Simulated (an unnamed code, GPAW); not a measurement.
Entries from a set of simulations; values are calculated unless marked as measured.

```json
{"subject": "A Sc chain with an Al atom bridging one bond: transmission at several levels", "lattice_ang": [[9.0, 0.0, 0.0], [0.0, 9.0, 0.0], [0.0, 0.0, 33.8]], "atoms": [["Sc", 0.5, 0.5, 0.0414], ["Sc", 0.5, 0.5, 0.1243], ["Sc", 0.5, 0.5, 0.2071], ["Sc", 0.5, 0.5, 0.2899], ["Sc", 0.5, 0.5, 0.3728], ["Sc", 0.5, 0.5, 0.4556], ["Al", 0.7329, 0.5, 0.5], ["Sc", 0.5, 0.5, 0.5444], ["Sc", 0.5, 0.5, 0.6272], ["Sc", 0.5, 0.5, 0.7101], ["Sc", 0.5, 0.5, 0.7929], ["Sc", 0.5, 0.5, 0.8757], ["Sc", 0.5, 0.5, 0.9586]], "method": "GPAW LCAO, PAW setups; Landauer transmission from Green's functions with principal layers (ASE), zero bias", "program": "GPAW 26.7.0", "settings_of_one_run": "DZP basis, PBE, grid spacing 0.2 Å, smearing width 0.1 eV, energies (-2, 2, 0.05) eV, broadening 0.0001 eV, 1×1×3 SCF mesh, 10 k-points along the leads, period 11.2 Å, temperature 500 K, bias (0.1, 0.2, 0.5, 1, 1.5, 2) V", "cost": "8 runs, 19 min in all on 2 threads of Arm Neoverse V2, shared host (the runs of this entry)", "notes": "The geometry was built from estimated bond lengths and not relaxed, so the numbers describe this model structure. The run had no spin polarisation, so a magnetic state, which chains and small molecules with open shells often have, wasn’t tested. The currents use the zero-bias T(E) throughout, which holds only while the bias is small against the distance to the nearest feature. Within about eight thermal energies of the Fermi level ln T(E) bends sharply from one computed energy to the next, or the lead’s channel count changes, so the thermal averages, above all the thermopower, rest on an interpolation that may be rough.", "results": {"conductance": "1.47 G₀", "transmission_at_the_fermi_level_mean_of_the_spins": "1.66"}}
```

[Logs are printed without paths, hosts, clocks, repeated set-up lines and the standing remarks that a program may print on its own settings, such as how far it seeks lower states.]

[Hosts, paths, dates, database ids (printed as entryN), source tags and the programs' standing remarks are cut or masked in the printed files.]
